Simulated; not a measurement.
# MgSe (001) on Rh(100): work function and capacitance, part 2 of 5

Aim: how a film of MgSe (001) changes the work function of Rh(100), and how thick it looks to a field.

Plane-wave DFT, PBE-D3(BJ), built-in PAW.

So far, work function, upper face (eV): step 2 (the bare metal) 5.08.

**3. Film on the metal, relaxed, 10 atoms, units 1**

System of this step: 1 unit of MgSe (001) on Rh(100). The cell holds 10 atoms: 8 Rh, 1 Mg and 1 Se. Its edges and angles: a = 3.861 Å, b = 3.861 Å, c = 26.379 Å, α = 90.0°, β = 90.0°, γ = 90.0°. Regions: metal, 8 atoms (8 Rh); film, 2 atoms (1 Mg and 1 Se). Vacuum lies along c.

The structure is relaxed first, because levels and dipoles at a surface follow the positions of the outer atoms.

Contents of input.yaml:

```yaml
crystal:
  lattice:
    - [3.86080303, 0.0, 0.0]
    - [0.0, 3.86080303, 0.0]
    - [0.0, 0.0, 26.379071636]
  atoms:
    - { symbol: Rh, position: [0.0, 0.5, 0.341179558] }
    - { symbol: Rh, position: [0.5, 0.0, 0.341179558] }
    - { symbol: Rh, position: [0.0, 0.0, 0.4122974466] }
    - { symbol: Rh, position: [0.5, 0.5, 0.4122974466] }
    - { symbol: Rh, position: [0.0, 0.5, 0.4834153352] }
    - { symbol: Rh, position: [0.5, 0.0, 0.4834153352] }
    - { symbol: Rh, position: [0.0, 0.0, 0.5545332238] }
    - { symbol: Rh, position: [0.5, 0.5, 0.5545332238] }
    - { symbol: Mg, position: [0.5, 0.5, 0.658820442] }
    - { symbol: Se, position: [0.0, 0.0, 0.658820442] }
kpoints:
  mp_grid: { grid: [10, 10, 1] }
hamiltonian:
  xc: pbe
  dispersion: d3bj
scf:
  occupations: { method: fermi_dirac, width: 0.1 }
  convergence: { dr2_threshold: 1.0e-09 }
efield:
  axis: 3
  dipole_correction: true
  ramp_position: 0.97
  ramp_width: 0.06
relax:
  f_tol: 0.01
  max_steps: 90
  constraints: [{ sites: [0, 1, 2, 3] }]
output:
  write_potential: true
  write_density: true
  volumetric_format: npy
```

The run is started by

```console
$ dft run input.yaml --threads 4 --pin off --max-ram 12288MiB --backend cpu --events-out ev --progress --plain --runs-dir out
```

Numbers of over 12 decimals in the logs are rounded to 6 here.

Log:

```text
[...]
Crystal: 10 atoms, lattice volume = 393.201 Å³
Basis set: ecut = 420 eV, 7745 PW (Γ), exchange–correlation on 54×54×360 points (8 copies of the dense FFT grid, shifted against one another)
Bands: 98, of which v1, the nominal top of the filled ones, is band 81 counted from 1 (80 counted from 0)
Symmetry: 8 space group operations
[...]
k-points: 21 of 100
[...]
SCF iter   1: F=—  HF=-58618.904512 eV  |F-HF|=—  |Δ(HF+E_count)|=         —  Δρ=9.99e-3  dr2=4.82e0  ethr=1.77e-3  p=0.147 e·Å  D=6.75e-2 V/Å  ΔV_dip=-1.78 eV  dr2_dipole=1.62e0  V_vac-E_F(+/−)=3.04/4.82 eV  ⟨swp⟩=7.8  Hψ=8573  notcnv=0  defer=24
[...]
SCF iter  11: F=-58618.845381 eV  HF=-58618.845381 eV  |F-HF|=1.71e-8  |Δ(HF+E_count)|=   3.88e-8  Δρ=2.88e-7  dr2=4.15e-10  ethr=1.00e-12  p=0.132 e·Å  D=6.07e-2 V/Å  ΔV_dip=-1.60 eV  dr2_dipole=7.21e-13  V_vac-E_F(+/−)=3.46/5.06 eV  ⟨swp⟩=8.3  Hψ=12077  notcnv=0
SCF 1 converged in 11 iterations: F = -58618.845381 eV  dr2 = 4.15e-10
[...]
relax step   1: F+E_penalty+E_count = -58618.84538148 eV  Δ(F+E_penalty+E_count) = +0.000e0 eV  max|allowed force component| = 1.063e0 eV/Å  Δτ_max = 0.0000 Å  (11 SCF iters, accepted)
[...]
SCF iter  11: F=-58619.112625 eV  HF=-58619.112625 eV  |F-HF|=3.30e-9  |Δ(HF+E_count)|=   2.13e-8  Δρ=2.38e-7  dr2=2.92e-10  ethr=1.00e-12  p=0.123 e·Å  D=5.64e-2 V/Å  ΔV_dip=-1.49 eV  dr2_dipole=1.91e-14  V_vac-E_F(+/−)=3.58/5.07 eV  ⟨swp⟩=8.4  Hψ=12075  notcnv=0
SCF 2 converged in 11 iterations: F = -58619.112625 eV  dr2 = 2.92e-10
relax step   2: F+E_penalty+E_count = -58619.11262542 eV  Δ(F+E_penalty+E_count) = -2.672e-1 eV  max|allowed force component| = 4.376e-1 eV/Å  Δτ_max = 0.1949 Å  (11 SCF iters, accepted)
SCF iter   1: F=—  HF=-58619.153191 eV  |F-HF|=—  |Δ(HF+E_count)|=         —  Δρ=5.12e-3  dr2=6.77e-2  ethr=1.43e-3  p=0.123 e·Å  D=5.64e-2 V/Å  ΔV_dip=-1.49 eV  dr2_dipole=8.70e-3  V_vac-E_F(+/−)=3.60/5.08 eV  ⟨swp⟩=6.1  Hψ=5258  notcnv=0  defer=28
[...]
SCF iter  11: F=-58619.149619 eV  HF=-58619.149619 eV  |F-HF|=7.51e-9  |Δ(HF+E_count)|=   1.61e-8  Δρ=1.92e-7  dr2=2.50e-10  ethr=1.00e-12  p=0.102 e·Å  D=4.68e-2 V/Å  ΔV_dip=-1.23 eV  dr2_dipole=3.74e-11  V_vac-E_F(+/−)=3.83/5.06 eV  ⟨swp⟩=8.2  Hψ=11870  notcnv=0
SCF 3 converged in 11 iterations: F = -58619.149619 eV  dr2 = 2.50e-10
relax step   3: F+E_penalty+E_count = -58619.14961869 eV  Δ(F+E_penalty+E_count) = -3.699e-2 eV  max|allowed force component| = 1.106e-1 eV/Å  Δτ_max = 0.1941 Å  (11 SCF iters, accepted)
SCF iter   1: F=—  HF=-58619.153185 eV  |F-HF|=—  |Δ(HF+E_count)|=         —  Δρ=1.28e-3  dr2=3.75e-3  ethr=1.80e-5  p=0.102 e·Å  D=4.68e-2 V/Å  ΔV_dip=-1.23 eV  dr2_dipole=6.79e-5  V_vac-E_F(+/−)=3.82/5.06 eV  ⟨swp⟩=4.3  Hψ=4789  notcnv=0  defer=57
[...]
SCF iter  10: F=-58619.151901 eV  HF=-58619.151901 eV  |F-HF|=3.97e-9  |Δ(HF+E_count)|=   1.92e-8  Δρ=1.64e-7  dr2=1.85e-10  ethr=1.00e-12  p=0.103 e·Å  D=4.76e-2 V/Å  ΔV_dip=-1.26 eV  dr2_dipole=6.32e-13  V_vac-E_F(+/−)=3.81/5.06 eV  ⟨swp⟩=8.0  Hψ=11521  notcnv=0
SCF 4 converged in 10 iterations: F = -58619.151901 eV  dr2 = 1.85e-10
relax step   4: F+E_penalty+E_count = -58619.15190117 eV  Δ(F+E_penalty+E_count) = -2.282e-3 eV  max|allowed force component| = 7.751e-3 eV/Å  Δτ_max = 0.0343 Å  (10 SCF iters, accepted)
NSCF: frozen V_eff on 21 k-points
[...]
SCF converged after 10 iterations
Free energy (F): -58619.151901 eV
[...]
Internal energy: -58618.677359 eV  (E = F + TS)
E sigma→0 (E₀):  -58618.914630 eV
Entropy (-TS):   -0.474542 eV (-47.454 meV/atom)
Fermi energy:    4.399301 eV
Dipole field:    D = 0.047628 V/Å  (p = 0.103494 e·Å, saw-weighted, corrected)
Work function:   Φ+ = 3.8068 eV   Φ− = 5.0632 eV
[...]
--- Forces (eV/Å), atoms counted from 1 ---
  atom   1  Rh     0.00000000     0.00000000     0.49799916
  atom   2  Rh    -0.00000000     0.00000000     0.49799916
  atom   3  Rh     0.00000000     0.00000000    -0.50727039
  atom   4  Rh    -0.00000000     0.00000000    -0.48409506
  atom   5  Rh     0.00000000     0.00000000    -0.00024732
  atom   6  Rh    -0.00000000     0.00000000    -0.00024732
  atom   7  Rh     0.00000000     0.00000000    -0.00091209
  atom   8  Rh     0.00000000     0.00000000    -0.00693937
  atom   9  Mg     0.00000000     0.00000000     0.00775081
  atom  10  Se    -0.00000000     0.00000000    -0.00404108
  max |Σ_I F_I| component: 3.49e-6 eV/Å
--- Band table (eV; the first three rows and the last of 21) ---
  k-point 0: bands = [... 77 lower, 4.5351, 4.5351, 4.6241, 4.8069, 5.0025, 5.0881, 5.0881, 5.1879, ... 13 higher]
  k-point 1: bands = [... 77 lower, 4.4558, 4.4648, 4.6067, 4.7061, 4.9096, 4.9351, 5.0689, 5.0717, ... 13 higher]
  k-point 2: bands = [... 77 lower, 4.2161, 4.2244, 4.2986, 4.4918, 4.5917, 4.7129, 4.7325, 4.9711, ... 13 higher]
  k-point 20: bands = [... 77 lower, 4.1638, 4.1638, 4.2595, 4.5764, 4.8091, 4.8091, 4.8308, 4.9936, ... 13 higher]
--- Relaxed structure (4 steps of the walk, 4 accepted, 0 SCFs on fresh bases) ---
  F+E_penalty+E_count = -58619.15190117 eV   max|allowed force component| = 7.751e-3 eV/Å
  atoms:
    - { symbol: Rh, position: [0.0, 0.5, 0.341179558] }
    - { symbol: Rh, position: [0.5, 0.0, 0.341179558] }
    - { symbol: Rh, position: [0.0, 0.0, 0.412297] }
    - { symbol: Rh, position: [0.5, 0.5, 0.412297] }
    - { symbol: Rh, position: [0, 0.5, 0.483916] }
    - { symbol: Rh, position: [0.5, 0.0, 0.483916] }
    - { symbol: Rh, position: [0, 0.0, 0.557820] }
    - { symbol: Rh, position: [0.5, 0.5, 0.549183] }
    - { symbol: Mg, position: [0.5, 0.5, 0.645370] }
    - { symbol: Se, position: [0, 0.0, 0.653432] }
```

Wall time 99 s (4 threads of Arm Neoverse V1, shared host); peak memory 1.3 GiB; 6.4 min of CPU time.

The steps of the relaxation:

```csv
step,energy less that of the first step (eV),largest force component (eV/Å)
1,0.0000,1.0634
2,-0.2672,0.4376
3,-0.3042,0.1106
4,-0.3065,0.0078
```

Forces are held to the 8 operations that the run works with; a distortion that breaks them can't arise in this run.

The atoms that moved most (Å):

```csv
atom,dx,dy,dz,length
Mg9,0.000,0.000,-0.355,0.355
Se10,0.000,0.000,-0.142,0.142
Rh8,0.000,0.000,-0.141,0.141
Rh7,0.000,0.000,0.087,0.087
Rh5,0.000,0.000,0.013,0.013
Rh6,0.000,0.000,0.013,0.013
```

The relaxed structure:

```cif
data_structure
_symmetry_space_group_name_H-M 'P 1'
_symmetry_Int_Tables_number 1
_cell_length_a 3.8608
_cell_length_b 3.8608
_cell_length_c 26.3791
_cell_angle_alpha 90.000
_cell_angle_beta 90.000
_cell_angle_gamma 90.000
_cell_volume 393.20
loop_
_atom_site_label
_atom_site_type_symbol
_atom_site_fract_x
_atom_site_fract_y
_atom_site_fract_z
_atom_site_occupancy
Rh1 Rh 0.00000 0.50000 0.34118 1
Rh2 Rh 0.50000 0.00000 0.34118 1
Rh3 Rh 0.00000 0.00000 0.41230 1
Rh4 Rh 0.50000 0.50000 0.41230 1
Rh5 Rh 0.00000 0.50000 0.48392 1
Rh6 Rh 0.50000 0.00000 0.48392 1
Rh7 Rh 0.00000 0.00000 0.55782 1
Rh8 Rh 0.50000 0.50000 0.54918 1
Mg9 Mg 0.50000 0.50000 0.64537 1
Se10 Se 0.00000 0.00000 0.65343 1
```

This step gave:

```
energy at zero smearing        : -58618.9146 eV
work function, upper face      : 3.807 eV
work function, lower face      : 5.063 eV
dipole along the normal        : 0.1035 e·Å
step between the vacuum levels : -1.256 eV
```

Running mean over 1.876 and then 2.73 Å of the planar mean; the ramp of the sawtooth is left out. The electron's electrostatic potential energy less the Fermi level by z:

z (Å), electron's electrostatic potential energy less the Fermi level (eV) and a bar from the least value:
```
        4        5.1 ##############################
        5        5.0 ##############################
        6        4.8 ##############################
        7        2.3 #########################
        8       -3.6 ################
        9       -9.6 ######
       10      -12.4 #
       11      -12.7 
       12      -12.8 
       13      -13.0 
       14      -12.2 #
       15       -8.9 #######
       16       -6.2 ###########
       17       -4.0 ###############
       18       -1.8 ###################
       19        1.6 ########################
       20        3.5 ###########################
       21        3.8 ############################
       22        3.8 ############################
       23        3.8 ############################
```

The relaxation took 4 steps and lowered the energy by 0.31 eV; the largest force on the free atoms ends at 0.0078 eV/Å.

The work function is now 3.81 eV, -1.27 eV from the bare metal.

**4. Single point, 10 atoms, units 1, field 0.1 V/Å**

A sawtooth potential applies the field, turning back in the middle of the vacuum. With the dipole correction the typed value is the field outside the slab. The induced dipole is small, so the SCF threshold is tight.

Contents of input.yaml:

```yaml
crystal:
  lattice:
    - [3.86080303, 0.0, 0.0]
    - [0.0, 3.86080303, 0.0]
    - [0.0, 0.0, 26.379071636]
  atoms:
    - { symbol: Rh, position: [0.0, 0.5, 0.341179558] }
    - { symbol: Rh, position: [0.5, 0.0, 0.341179558] }
    - { symbol: Rh, position: [0.0, 0.0, 0.4122974466] }
    - { symbol: Rh, position: [0.5, 0.5, 0.4122974466] }
    - { symbol: Rh, position: [0.0, 0.5, 0.4839162803] }
    - { symbol: Rh, position: [0.5, 0.0, 0.4839162803] }
    - { symbol: Rh, position: [0.0, 0.0, 0.5578196931] }
    - { symbol: Rh, position: [0.5, 0.5, 0.5491834183] }
    - { symbol: Mg, position: [0.5, 0.5, 0.645369766] }
    - { symbol: Se, position: [0.0, 0.0, 0.6534322235] }
kpoints:
  mp_grid: { grid: [10, 10, 1] }
hamiltonian:
  xc: pbe
  dispersion: d3bj
scf:
  occupations: { method: fermi_dirac, width: 0.1 }
  convergence: { dr2_threshold: 1.0e-10 }
efield:
  axis: 3
  dipole_correction: true
  ramp_position: 0.9529
  ramp_width: 0.0804
  amplitude: 0.1
output:
  write_potential: true
  write_density: true
  volumetric_format: npy
```

Log:

```text
[...]
Crystal: 10 atoms, lattice volume = 393.201 Å³
Basis set: ecut = 420 eV, 7745 PW (Γ)
Bands: 98, of which v1, the nominal top of the filled ones, is band 81 counted from 1 (80 counted from 0)
Symmetry: 8 space group operations
[...]
k-points: 21 of 100
[...]
SCF iter   1: F=—  HF=-58623.035065 eV  |F-HF|=—  |Δ(HF+E_count)|=         —  Δρ=5.68e-2  dr2=1.56e1  ethr=3.10e-3  p=0.092 e·Å  D=4.22e-2 V/Å  ΔV_dip=-1.11 eV  dr2_dipole=3.43e-1  V_vac-E_F(+/−)=6.43/5.18 eV  ⟨swp⟩=8.8  Hψ=9055  notcnv=0  defer=22
[...]
SCF iter  14: F=-58619.166832 eV  HF=-58619.166832 eV  |F-HF|=2.40e-10  |Δ(HF+E_count)|=   1.74e-9  Δρ=8.16e-8  dr2=4.31e-11  ethr=1.00e-12  p=0.195 e·Å  D=8.99e-2 V/Å  ΔV_dip=-2.37 eV  dr2_dipole=6.00e-13  V_vac-E_F(+/−)=4.41/4.42 eV  ⟨swp⟩=12.7  Hψ=6460  notcnv=0
SCF 1 converged in 14 iterations: F = -58619.166832 eV  dr2 = 4.31e-11
[...]
SCF converged after 14 iterations
Free energy (F): -58619.166832 eV
[...]
Internal energy: -58618.692389 eV  (E = F + TS)
E sigma→0 (E₀):  -58618.929610 eV
Entropy (-TS):   -0.474442 eV (-47.444 meV/atom)
Fermi energy:    4.383510 eV
Dipole field:    D = 0.089909 V/Å  (p = 0.195368 e·Å, saw-weighted, corrected)
Work function:   not extracted (applied field tilts the vacuum); planar V_es + V_field profile in the machine report
[...]
--- Band table (eV; the first three rows and the last of 21) ---
  k-point 0: bands = [... 77 lower, 4.5202, 4.5202, 4.6079, 4.7910, 4.9868, 5.0724, 5.0724, 5.1721, ... 13 higher]
  k-point 1: bands = [... 77 lower, 4.4402, 4.4500, 4.5911, 4.6908, 4.8933, 4.9194, 5.0532, 5.0536, ... 13 higher]
  k-point 2: bands = [... 77 lower, 4.2010, 4.2070, 4.2840, 4.4755, 4.5765, 4.6964, 4.7169, 4.9554, ... 13 higher]
  k-point 20: bands = [... 77 lower, 4.1484, 4.1484, 4.2437, 4.5625, 4.7935, 4.7935, 4.8152, 4.9779, ... 13 higher]
```

It took 39 s on 4 threads; peak memory 1.5 GiB; 2.5 min of CPU time.

The column dr2 measures how far the density is from self-consistency, as an energy; F and HF (Harris–Foulkes) agree once it is small.

This step gave:

* energy at zero smearing: -58618.9296 eV
* dipole along the normal: 0.1954 e·Å

The dipole is 0.195 e·Å.

**5. Atoms held, 10 atoms, units 1, field -0.1 V/Å**

input.yaml, as its differences from that of step 4:

```diff
@@ -29,3 +29,3 @@
   ramp_width: 0.0804
-  amplitude: 0.1
+  amplitude: -0.1
 output:
```

Log:

```text
[...]
Crystal: 10 atoms, lattice volume = 393.201 Å³
Basis set: ecut = 420 eV, 7745 PW (Γ)
Bands: 98, of which v1, the nominal top of the filled ones, is band 81 counted from 1 (80 counted from 0)
Symmetry: 8 space group operations
[...]
k-points: 21 of 100
[...]
SCF iter   1: F=—  HF=-58623.025007 eV  |F-HF|=—  |Δ(HF+E_count)|=         —  Δρ=5.66e-2  dr2=1.61e1  ethr=3.10e-3  p=-0.091 e·Å  D=-4.19e-2 V/Å  ΔV_dip=1.11 eV  dr2_dipole=4.33e-1  V_vac-E_F(+/−)=5.18/6.45 eV  ⟨swp⟩=8.8  Hψ=9038  notcnv=0  defer=25
[...]
SCF iter  14: F=-58619.146138 eV  HF=-58619.146138 eV  |F-HF|=1.53e-10  |Δ(HF+E_count)|=   2.78e-9  Δρ=9.25e-8  dr2=6.16e-11  ethr=1.00e-12  p=0.012 e·Å  D=5.31e-3 V/Å  ΔV_dip=-0.14 eV  dr2_dipole=2.03e-12  V_vac-E_F(+/−)=3.14/5.67 eV  ⟨swp⟩=12.2  Hψ=7277  notcnv=0
SCF 1 converged in 14 iterations: F = -58619.146138 eV  dr2 = 6.16e-11
[...]
SCF converged after 14 iterations
Free energy (F): -58619.146138 eV
[...]
Internal energy: -58618.671487 eV  (E = F + TS)
E sigma→0 (E₀):  -58618.908813 eV
Entropy (-TS):   -0.474651 eV (-47.465 meV/atom)
Fermi energy:    4.396623 eV
Dipole field:    D = 0.005309 V/Å  (p = 0.011536 e·Å, saw-weighted, corrected)
Work function:   not extracted (applied field tilts the vacuum); planar V_es + V_field profile in the machine report
[...]
--- Band table (eV; the first three rows and the last of 21) ---
  k-point 0: bands = [... 77 lower, 4.5316, 4.5316, 4.6219, 4.8043, 4.9998, 5.0853, 5.0853, 5.1852, ... 13 higher]
  k-point 1: bands = [... 77 lower, 4.4530, 4.4612, 4.6039, 4.7028, 4.9075, 4.9322, 5.0661, 5.0710, ... 13 higher]
  k-point 2: bands = [... 77 lower, 4.2126, 4.2235, 4.2948, 4.4896, 4.5884, 4.7108, 4.7296, 4.9683, ... 13 higher]
  k-point 20: bands = [... 77 lower, 4.1607, 4.1607, 4.2568, 4.5719, 4.8063, 4.8063, 4.8280, 4.9909, ... 13 higher]
```

Run time: 41 s. Hardware: 4 threads; peak memory 1.5 GiB; 2.6 min of CPU time.

Numbers from this step:

| Property | Result |
| --- | --- |
| energy at zero smearing | -58618.9088 eV |
| dipole along the normal | 0.01154 e·Å |

The dipole is 0.0115 e·Å.

(Part 2 of 5 ends here.)

[Logs are printed without paths, hosts, clocks, repeated set-up lines and the standing remarks that a program may print on its own settings, such as how far it seeks lower states.]

[Hosts, paths, dates, database ids (printed as entryN), source tags and the programs' standing remarks are cut or masked in the printed files.]

[Maps of the electrostatic potential energy from the program leave out the sawtooth potential of an applied field or a dipole correction, so their vacuum need not be flat; planar profiles and work functions include it.]
